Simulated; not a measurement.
# Doping HfZr2 in the C11b ordering with electrons and holes, part 2 of 4

Wanted: the effect of band filling on phonon scattering in HfZr2 in the C11b ordering. The first relaxation steps of the session are not shown, so no cell shown is the starting entry, unless a step says so.

DFT PBE, scalar-relativistic, plane waves, PAW; PAW set soft_1.

So far. Step 2 (Relaxing tightly for phonons): The largest force is now 1.4e-4 eV/Å and the largest stress component 0.0020 GPa, small enough for phonons. The relaxed cell has a = 3.193, c = 13.533 Å (conventional setting).

The structure was built from a prototype and need not be the compound's stable phase.

### Step 3. Coupling and resistivity: q 2×2×2, k 8×8×8, scattering 12×12×12

Phonons, couplings and the Boltzmann equation in one run.

input.yaml reads:

```yaml
crystal:
  lattice:
    - [3.1926378848, 0.0, 1.4855e-06]
    - [0.0, 3.1926378848, 1.4855e-06]
    - [1.5963157941, 1.5963157941, 6.7663568948]
  atoms:
    - { symbol: Hf, position: [0.0, 0.0, 0.0] }
    - { symbol: Zr, position: [0.664242966, 0.664242966, 0.671514068] }
    - { symbol: Zr, position: [0.335757034, 0.335757034, 0.328485932] }
kpoints:
  mp_grid: { grid: [8, 8, 8] }
hamiltonian:
  xc: pbe
  pseudopotentials: { kind: paw, paw: { folder: soft_1 } }
scf:
  occupations: { method: methfessel_paxton, width: 0.2 }
output:
  eigenvalues: true
phonons:
  method: dfpt
  qmesh: [2, 2, 2]
  temperatures: { t_max: 1000, t_step: 50 }
  qpath:
    path:
      - [[0.0, 0.0, 0.0], [0.5, 0.5, 0.5], [0.5, 0.5, 0.75], [0.5, 0.0, 0.5], [0.0, 0.0, 0.0], [0.0, 0.0, 0.5], [0.47217086, 0.0, 0.73608543]]
      - [[0.52782914, 0.0, 0.26391457], [0.0, 0.0, 0.0]]
      - [[0.5, 0.5, 0.5], [0.52782914, 0.47217086, 0.5]]
      - [[0.47217086, 0.47217086, 0.97217086], [0.0, 0.0, 0.5]]
    npoints: 10
  electrical_resistivity:
    mesh: [12, 12, 12]
    temperatures: [20.0, 50.0, 77.0, 100.0, 150.0, 200.0, 300.0, 400.0, 600.0, 800.0]
```

Started as:

```bash
> dft run input.yaml --threads 4 --pin off --max-ram 12288MiB --backend cpu --events-out ev --progress --plain --runs-dir out
```

Numbers of over 12 decimals in the logs are rounded to 6 here.

The log of the run:

```text
Warning: phonons: the dynamical matrix that this run interpolates holds no multipole term above the dipole-dipole one, and a site of this crystal is no centre of inversion, so its interpolated transverse optical and acoustic branches and sound speeds can stay off near Gamma, and the density of states and the thermodynamics with them. What a run solves at a wave vector of phonons.qpoints, Gamma apart, where the deck admits one, is free of this, and under fd what a larger phonons.supercell samples
Warning: crystal.symmetry: narrowed to the stabiliser of the run's FFT grids — unitary ops 16 → 4. A phonons.method: dfpt run fills in the rows of the dynamical matrix that it does not solve by its symmetry operations, which is exact only for operations that map its FFT grids onto themselves: filled in by any other, the frequencies could depend on the order in which like atoms are typed, or, by more than the grids' own error, on where the crystal sits among the grids' points. Excluded: 12 operations. The run can therefore solve more perturbations, solve them on more k-points, or both, and cost more. [rest of the remark cut]
[...]
Crystal: 3 atoms, lattice volume = 68.969 Å³
Basis set: ecut = 420 eV, 1347 PW (Γ), exchange–correlation on 48×48×96 points (8 copies of the dense FFT grid, shifted against one another)
Bands: 30, of which v1, the nominal top of the filled ones, is band 25 counted from 1 (24 counted from 0)
Symmetry: 16 space group operations
k-points: 150 of 512 (irreducible under 4 space group operations)
[...]
SCF iter   1: F=—  HF=-24090.044878 eV  |F-HF|=—  |Δ(HF+E_count)|=         —  Δρ=2.91e-2  dr2=9.83e-1  ethr=3.10e-3  ⟨swp⟩=3.8  Hψ=14531  notcnv=0
[...]
SCF iter   2: F=—  HF=-24089.866857 eV  |F-HF|=—  |Δ(HF+E_count)|=   1.78e-1  S|Δr|=    0.00e0  Δρ=1.75e-2  dr2=2.87e-1  ethr=1.97e-3  ⟨swp⟩=5.1  Hψ=25949  notcnv=0
automatic band count: the SCF goes on with 35 bands, as 30 were too few: they end inside the smearing window of the response
SCF iter   3: F=—  HF=-24089.817443 eV  |F-HF|=—  |Δ(HF+E_count)|=   4.94e-2  S|Δr|=    0.00e0  Δρ=6.27e-3  dr2=2.90e-2  ethr=5.73e-4  ⟨swp⟩=2.0  Hψ=9102  notcnv=0  defer=64
[...]
SCF iter  11: F=-24089.783238 eV  HF=-24089.783238 eV  |F-HF|=7.28e-12  |Δ(HF+E_count)|=  3.64e-12  S|Δr|=    0.00e0  Δρ=5.63e-8  dr2=3.18e-12  ethr=1.00e-12  ⟨swp⟩=10.5  Hψ=26065  notcnv=0
SCF 1 converged in 11 iterations: F = -24089.783238 eV  dr2 = 3.18e-12
[...]
Symmetry: 4 space group operations
k-points: 150 of 512
[...]
iter 1 solved again at ethr=6.66e-9 eV; its pass at ethr=3.10e-3 eV (dr2=3.33e-6 eV) is discarded
[...]
SCF iter   5: F=-24089.783238 eV  HF=-24089.783238 eV  |F-HF|=3.64e-12  |Δ(HF+E_count)|=  1.09e-11  S|Δr|=    0.00e0  Δρ=7.50e-8  dr2=6.49e-12  ethr=1.00e-12  ⟨swp⟩=2.1  Hψ=6159  notcnv=0
SCF 2 converged in 5 iterations: F = -24089.783238 eV  dr2 = 6.49e-12
phonons: the bands overlap, so this run is a metal and interpolates without the dipole-dipole term. If the crystal is really an insulator or semiconductor, its LO-TO splitting is missing
NSCF: frozen V_eff on 59 k-points
[...]
DFPT response loops at q = (0, 0, 0) (fractional): preconditioner auto → Kerker (q_TF=auto, 2.586 Å⁻¹) (partly filled bands, converged f_vac=0.000); β = 1.00, the filter's whole step (`scf.mixing.beta` (0.50) is not read by the response loops under this deck's `scf.mixing.preconditioner`; to damp them name `kerker` or `kerker_dos`, under which they read `scf.mixing.beta`, and type it under 1.00, their step now; both keys bind the ground state too); Broyden in place of MSR1
[...]
Bands: 35, of which v1, the nominal top of the filled ones, is band 25 counted from 1 (24 counted from 0)
k-points: 59 of 512
SCF iter   1: F=—  HF=-24090.045237 eV  |F-HF|=—  |Δ(HF+E_count)|=         —  Δρ=2.92e-2  dr2=9.86e-1  ethr=3.10e-3  ⟨swp⟩=5.1  Hψ=7099  notcnv=0
[...]
SCF iter  11: F=-24089.783238 eV  HF=-24089.783238 eV  |F-HF|=3.64e-12  |Δ(HF+E_count)|=  3.64e-12  S|Δr|=    0.00e0  Δρ=4.72e-8  dr2=1.24e-12  ethr=1.00e-12  ⟨swp⟩=3.2  Hψ=4903  notcnv=0
SCF 3 converged in 11 iterations: F = -24089.783238 eV  dr2 = 1.24e-12
[...]
SCF converged after 11 iterations
Stability not checked: this state was not tested for a lower state beside it, because cold or Methfessel-Paxton smearing, or corrected tetrahedra, fill the levels in a way that the test cannot read (fill_not_monotonic; see scf.lower_state_search)
Free energy (F): -24089.783238 eV
[...]
Internal energy: -24089.783858 eV  (E = F + TS)
E sigma→0 (E₀):  -24089.783393 eV
Entropy (-TS):   0.000620 eV (0.207 meV/atom)
Fermi energy:    15.195376 eV
[...]
--- Band table (eV; the first three rows and the last of 150) ---
  k-point 0: bands = [... 21 lower, 12.3222, 13.5967, 13.6715, 16.2444, 16.3023, 16.3023, 16.3310, 16.5443, ... 6 higher]
  k-point 1: bands = [... 21 lower, 12.3160, 13.3717, 13.9595, 16.2418, 16.2457, 16.3472, 16.3472, 16.8402, ... 6 higher]
  k-point 2: bands = [... 21 lower, 12.2614, 13.1829, 14.3331, 15.9954, 16.4598, 16.4813, 16.4813, 17.3723, ... 6 higher]
  k-point 149: bands = [... 21 lower, 13.0374, 13.0378, 13.8025, 13.9003, 15.8108, 16.2250, 18.0160, 18.3682, ... 6 higher]
--- Phonons (Γ-DFPT): 4 representative perturbations + reference (Σ response iterations 19) ---
  ASR residual: 1.813e-5 → 0.000e0 eV/Å²; symmetrization residual: 1.285e-7 eV/Å²
  The last average, over the group as it would stand without the narrowing to the FFT grids, took up to 6.887e-8 eV/Å² of the zone centre's force constants
  ASR residual per site (eV/Å²): 1.81e-5 1.13e-5 1.13e-5
  Γ frequencies (cm⁻¹): 0.00 0.00 0.00 88.71 88.71 95.97 95.97 131.73 148.03
--- Phonons (arbitrary-q DFPT): 6 irreducible q on the 2×2×2 mesh ---
  q = [0.0000, 0.0000, 0.0000] (star 1, of the zone-centre solve; hermiticity 4.46e-8, symmetrization 1.23e-11, taken by the last average 1.20e-8): -0.00 -0.00 -0.00 88.71 88.71 95.97 95.97 131.73 148.03
  q = [0.0000, 0.0000, -0.5000] (star 1, 4 solved perturbations in 820 linear systems a pass and spin channel, the states on 260 of 512 k-point pairs; hermiticity 1.52e-5, symmetrization 6.27e-6, taken by the last average 1.77e-7): 43.23 43.23 71.06 71.06 76.30 104.58 104.58 106.36 160.48
  q = [0.0000, -0.5000, 0.0000] (star 2, 6 solved perturbations on 260 of 512 k-point pairs; hermiticity 3.61e-8, symmetrization 2.48e-13, taken by the last average 4.36e-9): 50.08 62.21 65.74 68.44 92.51 115.06 118.80 135.98 143.83
[...]
sum rule: each row above includes the acoustic sum rule's correction from the zone centre's row sums; it moved no ω² by more than (0.18 cm⁻¹)²
  mesh force constants: q→R imaginary residual 1.33e-17; ASR residual 1.813e-5 → 0.000e0 eV/Å²; symmetrization residual 4.441e-15 eV/Å²
  interpolated dispersion: 94 rows × 9 modes
  density of states and harmonic sums: on the 20×20×10 q-mesh, interpolated from the force constants of a 2×2×2 supercell (no non-analytic term)
  largest difference from the sums on the solved wave vectors: F 7.28e-2 eV, S 1.05e-4 and C_V 3.23e-5 eV/K
  zero-point energy: 0.056579 eV/cell   skipped modes (ω ≤ 0): 3   left out of the sums: 8.33e-5 of the cell's modes: C_V's classical limit lies that fraction below 3 k_B per atom; for a crystal, a wire or a layer, F and S can be off by more, and a phonons.interpolated_qmesh denser along its periods is the remedy for the sampling
--- Electrical resistivity: potentials and phonons of a 2×2×2 supercell ---
  scattering by harmonic phonons alone, with no dipole-dipole term; scattering by other electrons, impurities, surfaces and spin disorder is left out, and so is spin–orbit coupling
  the resistivity is that of a variational response, whose dependence on the energy is improved iteratively
  at the Fermi level of each mesh (of a tensor a third of its trace):
           mesh   spin    states/(eV spin)  plasma energy (eV)         λ      λ_tr    ħω_log (meV)
       12×12×12                     2.2472              5.7820    1.0830    1.0548          11.446
          6×6×6                     2.5873              5.8191    1.2663    1.2321          10.775
          3×3×3                     2.0732              4.7364    1.0197    1.0163          10.991
  resistivity on the deck's mesh, µΩ·cm:
     T (K)       trace/3  mesh converged            xx            yy            zz    lowest order   relaxation time
     20.00     1.7061e-1              no     1.4490e-1     1.4490e-1     2.2203e-1       2.9090e-1         1.8878e-1
     50.00      3.0442e0              no      2.7405e0      2.7405e0      3.6516e0        3.4887e0          3.1607e0
     77.00      7.0770e0              no      6.4476e0      6.4476e0      8.3356e0        7.4362e0          7.2927e0
    100.00      1.0509e1              no      9.6089e0      9.6089e0      1.2309e1        1.0785e1          1.0808e1
    150.00      1.7573e1              no      1.6116e1      1.6116e1      2.0488e1        1.7789e1          1.8053e1
    200.00      2.4318e1              no      2.2332e1      2.2332e1      2.8290e1        2.4552e1          2.4977e1
    300.00      3.7463e1              no      3.4472e1      3.4472e1      4.3443e1        3.7793e1          3.8483e1
    400.00      5.0464e1              no      4.6520e1      4.6520e1      5.8352e1        5.0908e1          5.1849e1
    600.00      7.6422e1              no      7.0676e1      7.0676e1      8.7914e1        7.7120e1          7.8536e1
    800.00      1.0252e2              no      9.5036e1      9.5036e1      1.1749e2        1.0354e2          1.0535e2
  mean free path at 20 K (of a tensor a third of its trace): 590 nm by what each carries, 415 by the Fermi surface alone
  Hall coefficient in a weak field at 20 K (a third of the trace): -1.071e-10 m³/C (how far it moves between the two finest meshes is not known); by each state's relaxation time: -1.273e-10 m³/C; by a constant relaxation time: -8.516e-11 m³/C
[...]
the resistivity times a path that all electrons share, by the Fermi surface of the deck's mesh alone (a third of the trace): 6.969e-16 Ω·m²
  not converged in the mesh (λ; λ_tr; the resistivity at 20 K by 18.68 %; the resistivity at 50 K by 21.37 %; the resistivity at 77 K by 19.96 %; the resistivity at 100 K by 19.17 %; the resistivity at 150 K by 18.00 %; the resistivity at 200 K by 17.08 %; the resistivity at 300 K by 15.71 %; the resistivity at 400 K by 14.83 %; the resistivity at 600 K by 13.70 %; the resistivity at 800 K by 12.74 %): between neighb [...]
  vibrations of 8 cells: unjudged by the run; compare a larger repeat
  the changes of the potential over all sites missed a rigid shift's by 0.00 % (the site terms' by 0.07 %)
  between the force constants' wavevectors the phonons are obtained by Fourier interpolation alone: along a vector of fewer than three repeats the shortest translation of the supercell is 6.385 Å, and under 7.920 Å the phonon self-energy is left out by default: enlarge phonons.supercell (under dfpt, phonons.qmesh)
```

It took 10 min on 4 threads of Arm Neoverse V2, shared host; peak memory 1.7 GiB.

This step gave:

| Property | Result |
| --- | --- |
| zero point energy | 0.05658 eV/cell |
| share of imaginary modes in the plain interpolation between solved wavevectors | 0 |
| highest frequency, solved or plainly interpolated | 167.4 cm⁻¹ |
| Debye temperature (second moment) | 197 K |
| resistivity at 300 K | 37.46 μΩ cm, mean of the axes |
| coupling constant λ | 1.083 |
| density of states at the Fermi level | 2.247 states/eV a spin and cell |
| log mean phonon energy ħω_log | 11.45 meV |
| transport coupling constant λ_tr | 1.061, 1.061, 1.043 (xx, yy, zz) |
| Drude plasma energy | 6.006, 6.006, 5.305 eV (xx, yy, zz) |
| resistivity times mean free path | 6.32, 6.32, 8.269 × 10⁻¹⁶ Ω m² (xx, yy, zz) |
| second-moment phonon energy ħω₂ | 13.07 meV, from the broadened α²F curve |

Solved on the 2×2×2 mesh alone; all other wavevectors are interpolated. The phonon branches at the labelled points (cm⁻¹):

```
     point  branch 1  branch 2  branch 3  branch 4  branch 5  branch 6  branch 7  branch 8  branch 9
         Γ         0         0         0        89        89        96        96       132       148
   halfway        61        75        82        99       110       111       121       131       133
         X        93        96       106       115       117       138       143       157       167
   halfway        93        98       104       115       117       139       142       159       166
         P        93       101       101       115       117       140       140       163       163
   halfway        80        82        90       111       111       121       125       145       149
         N        50        62        66        68        92       115       119       136       144
   halfway        26        63        74        77        87        96       106       130       144
         Γ         0         0         0        89        89        96        96       132       148
   halfway        28        28        48        80        80       102       102       121       156
         M        43        43        71        71        76       105       105       106       160
   halfway        44        58        64        67        93       106       109       122       155
         S        50        67        67        68        82       113       128       137       142
jump to S0        50        67        67        68        82       113       128       137       142
   halfway        25        68        77        78        85       100       101       135       138
         Γ         0         0         0        89        89        96        96       132       148
 jump to X        93        96       106       115       117       138       143       157       167
   halfway        93        96       105       115       117       138       142       157       167
         R        93        96       105       114       117       138       142       156       167
 jump to G        93        96       105       114       117       138       142       156       167
   halfway        66        72        73        96        97       116       118       130       147
         M        43        43        71        71        76       105       105       106       160
```

The phonon branches as a text plot (rows in cm⁻¹; labels by their first letter):

```
    164 |         ****                                 **
    157 |        **** **             *******           * *    ***
    150 |**     **      *         ***       *        ** *** **
    143 |  **   * ****   *********           ****  **  *  **
    136 |    ******** **  *****              *******   ***
    129 |********      **      ******       ***     ***  ****
    122 |     ***       *****        *     **  *        ** * *
    115 |    *   ******** *****       *  **   ***      ** * ***
    108 |     ***  *     *     **      *******  *      * * * ****
    101 |  ****  ** ***  **    * **  ******      ****   * **  ***
     94 |*****  * *******  ***  *****    ***        ******  ** *
     87 |****  ***     ****   * *****          ********  **  *
     80 |     ***        ***   ***   *  *   ***  ***      **  * *
     73 |    ***         *** ****     ***   ** ****        **  **
     66 |    *            ********    * ********* **        **  *
     59 |   * *            **            *****     *         ***
     52 |   **              *    *       *    **    *         **
     45 |  *                 **        *******  *   *          **
     38 |  **                     *  **
     31 |                      *  *              *
     24 | **                    *    *            *
     17 | *                      * *               * *
     10 | *                       * *               *
      3 |*                         **                **
         Γ         X P      N       Γ  M     S|S     ΓR|G       M
```

The Eliashberg function α²F has structure finer than the step of the table below, so its rows give means over 1 meV, whole bins alone (the curve runs from 0.081 to 20.7 meV). Peaks (meV: height): α²F 11.3: 0.567, 14.2: 0.906, 14.7: 0.85, 16.9: 1.05, 17.8: 1.11; α²F tr 11.3: 0.579, 14.2: 0.806, 14.7: 0.755, 16.9: 0.768, 17.8: 1.07.

Table of Eliashberg function α²F by phonon energy; means over each step:

```
phonon energy (meV)      α²F   α²F tr
                  1  0.00130   4.7e-4
                  2  0.00689  0.00412
                  3   0.0182   0.0154
                  4   0.0372   0.0361
                  5   0.0699   0.0711
                  6    0.118    0.123
                  7    0.120    0.129
                  8    0.245    0.254
                  9    0.401    0.416
                 10    0.373    0.410
                 11    0.492    0.514
                 12    0.462    0.461
                 13    0.410    0.385
                 14    0.694    0.628
                 15    0.698    0.658
                 16    0.616    0.574
                 17    0.785    0.649
                 18    0.735    0.741
                 19    0.334    0.319
                 20   0.0942   0.0702
```

Resistivity, by row:

```
T (K)  ρ_xx (μΩ cm)    ρ_yy   ρ_zz  ρ by Ziman's lowest order, mean  ρ by relaxation times, mean  within 2 % of the coarser mesh
   20        0.1449  0.1449  0.222                           0.2909                       0.1888                              no
   50          2.74    2.74  3.652                            3.489                        3.161                              no
   77         6.448   6.448  8.336                            7.436                        7.293                              no
  100         9.609   9.609  12.31                            10.79                        10.81                              no
  150         16.12   16.12  20.49                            17.79                        18.05                              no
  200         22.33   22.33  28.29                            24.55                        24.98                              no
  300         34.47   34.47  43.44                            37.79                        38.48                              no
  400         46.52   46.52  58.35                            50.91                        51.85                              no
  600         70.68   70.68  87.91                            77.12                        78.54                              no
  800         95.04   95.04  117.5                            103.5                        105.3                              no
```

Some points of the scattering mesh along the symmetry lines, up to three branches each (those of largest λ), at most 39 rows; the frequencies are those of the scattering step, which can differ from the solved and plainly interpolated ones; single rows converge slowly. Mode couplings:

```
    q1      q2      q3  branch  ħω (meV)     λ_q  half width (meV)
0.4167  0.4167  0.4167       4      14.3   0.132              0.19
0.4167  0.4167  0.4167       6     16.89   0.141             0.283
0.4167  0.4167  0.4167       9     19.96   0.122             0.344
   0.5  0.1667  0.5833       2      9.09   0.153            0.0893
   0.5  0.1667  0.5833       7     14.85   0.154              0.24
   0.5  0.1667  0.5833       8     17.33   0.151             0.321
0.1667       0  0.1667       1      2.13   0.565            0.0182
0.1667       0  0.1667       5     11.44   0.134             0.124
0.1667       0  0.1667       7     12.53   0.137             0.152
     0       0  0.3333       1       4.4   0.126            0.0172
     0       0  0.3333       2       4.4   0.126            0.0172
     0       0  0.3333       6     12.79  0.0954              0.11
     0       0     0.5       1      5.36    0.14            0.0285
     0       0     0.5       2      5.36    0.14            0.0285
     0       0     0.5       6     12.97  0.0934             0.111
```

(Continued in part 3 of 4.)

[Logs are printed without paths, hosts, clocks, repeated set-up lines and the standing remarks that a program may print on its own settings, such as how far it seeks lower states.]

[Hosts, paths, dates, database ids (printed as entryN), source tags and the programs' standing remarks are cut or masked in the printed files.]
